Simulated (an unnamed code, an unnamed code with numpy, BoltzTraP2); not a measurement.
# Band extrema and thermoelectric coefficients of LaAgS2 (invented, alpha-NaFeO2 type), part 2 of 3

Wanted: the gap, valleys, effective masses and constant-relaxation-time transport of LaAgS2 (invented, alpha-NaFeO2 type).

unnamed code; DFT LDA, scalar-relativistic, plane waves, PAW.

So far, gap on the ground-state mesh (eV): step 2 (a first look on a coarse mesh) 1.91; step 3 (relaxation) 1.93; step 5 (tight relaxation) 1.92; step 6 (band mesh and path) 1.92.

## 10. Transport from the interpolated bands

Boltzmann transport with one relaxation time: doping only moves the chemical potential, and τ drops out of the Seebeck and Hall coefficients.

This step: DFT LDA, scalar-relativistic, plane waves, PAW (unnamed code with numpy post-processing).

This step gave:

| Property | Result |
| --- | --- |
| hole density-of-states mass at 300 K | 2.92 m_e, all valleys |
| electron density-of-states mass at 300 K | 2.54 m_e, all valleys; rough where light |
| gap used | 1.853 eV |

Rigid bands, constant relaxation time; rows that the mesh does not resolve are left out; y agrees with x. Transport, by row, the first 40 of 48 rows:

```
T (K)  doping (cm^-3, + holes)  mu - E_VBM (eV)  S x (uV/K)  S z (uV/K)  sigma/tau x (1/(Ω m s))  sigma/tau z (1/(Ω m s))  kappa_e/tau x (W/(m K s))  kappa_e/tau z (W/(m K s))  S² sigma/tau x (W/(m K² s))  S² sigma/tau z (W/(m K² s))  R_H, B along z (cm³/C)  Lorenz number (1e-8 V²/K²)  conductivity mass (m_e)  minority/majority carriers  mean S with tau ~ 1/DOS (uV/K)
  300                 -1.00e21            1.975       -80.6       -85.9                  3.83e19                  1.88e19                    2.55e14                    1.30e14                      2.49e11                      1.39e11                -0.00513                        2.23                    0.886                    8.40e-35                           -22.6
  300                 -3.00e20            1.904        -144      -145.8                  1.34e19                  6.46e18                    8.08e13                    4.03e13                      2.78e11                      1.37e11                 -0.0168                        2.02                    0.762                    4.30e-33                           -91.1
  300                 -1.00e20            1.861      -223.4      -224.2                  4.69e18                  2.26e18                    2.66e13                    1.32e13                      2.34e11                      1.14e11                 -0.0499                         1.9                    0.726                    6.80e-32                          -168.7
  300                 -3.00e19            1.824      -321.2      -321.7                  1.43e18                  6.90e17                    7.91e12                    3.91e12                      1.48e11                      7.14e10                  -0.166                        1.85                    0.713                    9.40e-31                            -265
  300                 -1.00e19            1.794      -414.1      -414.5                  4.80e17                  2.31e17                    2.63e12                    1.30e12                      8.23e10                      3.97e10                  -0.497                        1.83                     0.71                    9.10e-30                          -357.4
  300                 -3.00e18            1.762      -517.2      -517.6                  1.44e17                  6.95e16                    7.87e11                    3.88e11                      3.86e10                      1.86e10                   -1.66                        1.83                    0.709                    1.00e-28                          -460.3
  300                 -1.00e18            1.734      -611.7      -612.1                  4.81e16                  2.32e16                    2.62e11                    1.29e11                      1.80e10                       8.68e9                   -4.96                        1.83                    0.708                    9.30e-28                          -554.7
  300                 -1.00e17            1.674        -810      -810.5                  4.81e15                  2.32e15                    2.62e10                    1.29e10                       3.16e9                       1.52e9                   -49.6                        1.82                    0.708                    9.30e-26                            -753
  300                  1.00e17           0.1843       858.6       863.6                  5.41e15                  4.48e15                    3.61e10                    3.04e10                       3.99e9                       3.34e9                    42.3                        2.23                    0.553                    9.30e-26                             757
  300                  1.00e18           0.1248       660.3       665.3                  5.41e16                  4.48e16                    3.61e11                    3.04e11                      2.36e10                      1.98e10                    4.23                        2.23                    0.553                    9.30e-28                           558.8
  300                  3.00e18           0.0962         566       570.9                  1.62e17                  1.34e17                    1.08e12                    9.10e11                      5.19e10                      4.37e10                    1.41                        2.23                    0.553                    1.00e-28                           464.5
  300                  1.00e19           0.0647       463.2       468.1                  5.40e17                  4.47e17                    3.59e12                    3.02e12                      1.16e11                      9.79e10                   0.423                        2.23                    0.554                    9.10e-30                             362
  300                  3.00e19           0.0352       371.2       376.1                  1.61e18                  1.34e18                    1.07e13                    9.00e12                      2.22e11                      1.89e11                   0.141                        2.22                    0.556                    9.70e-31                           270.8
  300                  1.00e20          5.00e-4       275.7       280.5                  5.30e18                  4.42e18                    3.46e13                    2.91e13                      4.03e11                      3.47e11                  0.0419                        2.18                    0.563                    7.60e-32                           178.7
  300                  3.00e20          -0.0364         198       202.3                  1.54e19                  1.30e19                    9.67e13                    8.14e13                      6.05e11                      5.32e11                  0.0138                        2.09                    0.578                    6.10e-33                           113.5
  300                  1.00e21          -0.0899       121.2       123.4                  4.86e19                  4.19e19                    2.91e14                    2.46e14                      7.14e11                      6.39e11                 0.00409                        1.98                    0.607                    2.30e-34                            77.6
  600                 -1.00e21            1.942      -147.2      -155.5                  3.18e19                  1.61e19                    3.28e14                    1.80e14                      6.89e11                      3.90e11                -0.00545                        1.75                     1.06                    2.40e-17                           -72.4
  600                 -3.00e20            1.857      -232.5      -239.4                  1.08e19                  5.37e18                    1.10e14                    5.92e13                      5.84e11                      3.08e11                  -0.018                        1.72                    0.939                    4.20e-16                          -159.7
  600                 -1.00e20            1.792      -320.7      -327.1                  3.75e18                  1.86e18                    3.75e13                    2.02e13                      3.86e11                      1.98e11                 -0.0535                         1.7                    0.903                    4.40e-15                          -248.8
  600                 -3.00e19            1.727      -422.1      -428.2                  1.14e18                  5.64e17                    1.14e13                    6.10e12                      2.03e11                      1.03e11                  -0.178                        1.69                     0.89                    5.20e-14                          -350.4
  600                 -1.00e19             1.67      -516.1      -522.1                  3.82e17                  1.89e17                    3.79e12                    2.04e12                      1.02e11                      5.14e10                  -0.534                        1.68                    0.887                    4.70e-13                          -444.5
  600                 -3.00e18            1.607      -619.6      -625.6                  1.15e17                  5.66e16                    1.14e12                    6.12e11                      4.41e10                      2.22e10                   -1.78                        1.68                    0.886                    5.30e-12                            -548
  600                 -1.00e18             1.55      -714.2      -720.2                  3.83e16                  1.89e16                    3.80e11                    2.04e11                      1.95e10                       9.80e9                   -5.33                        1.68                    0.885                    4.80e-11                          -642.6
  600                 -1.00e17            1.431      -912.6      -918.6                  3.83e15                  1.89e15                    3.80e10                    2.04e10                       3.19e9                       1.59e9                   -53.3                        1.68                    0.885                     4.80e-9                            -841
  600                  1.00e17           0.4403       967.9       968.6                  4.74e15                  4.03e15                    4.92e10                    3.98e10                       4.44e9                       3.78e9                    41.4                        1.71                    0.626                     4.80e-9                           887.2
  600                  1.00e18           0.3212       769.5       770.2                  4.74e16                  4.03e16                    4.92e11                    3.98e11                      2.81e10                      2.39e10                    4.14                        1.71                    0.626                    4.80e-11                           688.8
  600                  3.00e18           0.2643       674.9       675.5                  1.42e17                  1.21e17                    1.48e12                    1.19e12                      6.47e10                      5.52e10                    1.38                        1.71                    0.626                    5.30e-12                           594.3
  600                  1.00e19           0.2019       571.3       571.9                  4.74e17                  4.03e17                    4.92e12                    3.98e12                      1.55e11                      1.32e11                   0.414                        1.71                    0.626                    4.70e-13                           490.9
  600                  3.00e19           0.1446         477       477.6                  1.42e18                  1.21e18                    1.47e13                    1.19e13                      3.23e11                      2.75e11                   0.138                        1.71                    0.627                    5.20e-14                           397.3
  600                  1.00e20           0.0805       374.6         375                  4.71e18                  4.01e18                    4.88e13                    3.95e13                      6.61e11                      5.64e11                  0.0413                         1.7                     0.63                    4.50e-15                           297.4
  600                  3.00e20           0.0188       283.4       283.3                  1.40e19                  1.19e19                    1.44e14                    1.17e14                      1.12e12                      9.55e11                  0.0137                         1.7                    0.637                    4.60e-16                           212.4
  600                  1.00e21          -0.0594       188.3       186.7                  4.48e19                  3.84e19                    4.70e14                    3.79e14                      1.59e12                      1.34e12                 0.00408                        1.72                     0.66                    3.00e-17                           132.8
  900                 -1.00e21            1.893      -189.4      -202.8                  2.55e19                  1.34e19                    3.00e14                    1.88e14                      9.16e11                      5.53e11                -0.00574                        1.36                     1.31                    2.70e-11                          -118.7
  900                 -3.00e20            1.785      -284.8        -297                  8.42e18                  4.36e18                    9.88e13                    6.06e13                      6.83e11                      3.84e11                 -0.0193                        1.35                      1.2                    3.70e-10                          -212.9
  900                 -1.00e20            1.695      -376.7      -388.4                  2.89e18                  1.49e18                    3.38e13                    2.06e13                      4.10e11                      2.25e11                 -0.0578                        1.35                     1.16                     3.50e-9                          -304.7
  900                 -3.00e19              1.6      -479.4        -491                  8.77e17                  4.50e17                    1.03e13                    6.24e12                      2.01e11                      1.09e11                  -0.192                        1.35                     1.15                     4.00e-8                          -407.4
  900                 -1.00e19            1.514      -573.7      -585.3                  2.93e17                  1.50e17                    3.43e12                    2.08e12                      9.65e10                      5.16e10                  -0.577                        1.35                     1.15                     3.60e-7                          -501.7
  900                 -3.00e18             1.42      -677.4      -688.9                  8.80e16                  4.52e16                    1.03e12                    6.28e11                      4.04e10                      2.15e10                   -1.92                        1.35                     1.15                     4.00e-6                          -605.4
  900                 -1.00e18            1.335      -771.9      -783.4                  2.94e16                  1.51e16                    3.52e11                    2.16e11                      1.75e10                       9.25e9                   -5.77                        1.38                     1.15                     3.60e-5                          -699.9
  900                 -1.00e17            1.157      -957.4      -960.7                  2.96e15                  1.53e15                    1.18e11                    9.19e10                       2.71e9                       1.41e9                   -56.6                         4.9                     1.14                      0.0036                          -889.7
```

Mean of the diagonal. The Seebeck coefficient by p-type doping:

| p-type doping (cm^-3) | 300 K (μV/K) | 600 K (μV/K) | 900 K (μV/K) |
| --- | --- | --- | --- |
| 1.0e17 | 860 | 968 | 1013 |
| 1.0e18 | 662 | 770 | 820 |
| 3.0e18 | 568 | 675 | 725 |
| 1.0e19 | 465 | 572 | 622 |
| 3.0e19 | 373 | 477 | 527 |
| 1.0e20 | 277 | 375 | 424 |
| 3.0e20 | 199 | 283 | 330 |
| 1.0e21 | 122 | 188 | 230 |

The density of states has structure finer than the step of the table below, so its rows give means over 0.2 eV, whole bins alone (the curve runs from -1.5 to 3.34 eV). Peaks (eV: height): -0.40: 6.26, 2.56: 9.76, 2.88: 17.2, 3.16: 25.1, 3.22: 35.2.

Density of states against energy, zero at the valence-band maximum; means over each step:

```
energy (eV)  density of states (states/eV/cell)
       -1.4                                1.06
       -1.2                               0.951
       -1.0                                2.23
       -0.8                                3.37
       -0.6                                4.86
       -0.4                                5.52
       -0.2                                2.73
        0.0                               0.438
        0.2                                   0
        0.4                                   0
        0.6                                   0
        0.8                                   0
        1.0                                   0
        1.2                                   0
        1.4                                   0
        1.6                                   0
        1.8                              0.0779
        2.0                                1.65
        2.2                                4.41
        2.4                                4.42
        2.6                                7.48
        2.8                                10.1
        3.0                                14.9
        3.2                                18.6
```

Settings: bands on 18×18×18 points, 3252 star functions (5 a point), sums on 112×112×112; no shift of the gap.

The thermal density-of-states mass of electrons, 2.5 mₑ, agrees with 2.3 mₑ from the curvature and the valley count.

Measured cost of this study's runs, whether or not they are used above (unnamed code, LDA, LaAgS2, 4 atoms, cutoff 420 eV), all on 2 threads of Intel Xeon at 2.60GHz (Ice Lake), shared host:

| run | k-mesh | dense mesh | runs | wall time |
| --- | --- | --- | --- | --- |
| SCF | 6×6×6 | – | 1 | 1.9 s |
| cell relaxation | 9×9×9 | – | 3 | 8.4 to 40 s each |
| SCF | 9×9×9 | – | 1 | 6.6 s |
| SCF, dense-mesh levels and bands, from a saved state | 9×9×9 | 18×18×18 | 1 | 17 s |
| SCF and states at listed k-points, from a saved state | 9×9×9 | – | 3 | 4.7 to 9 s each |

(Continued in part 3 of 3.)

[Launcher and loader lines and one remark on files are left out of these logs.]

[Logs are printed without paths, hosts, clocks, repeated set-up lines and the standing remarks that a program may print on its own settings, such as how far it seeks lower states.]

[Hosts, paths, dates, database ids (printed as entryN), source tags and the programs' standing remarks are cut or masked in the printed files.]
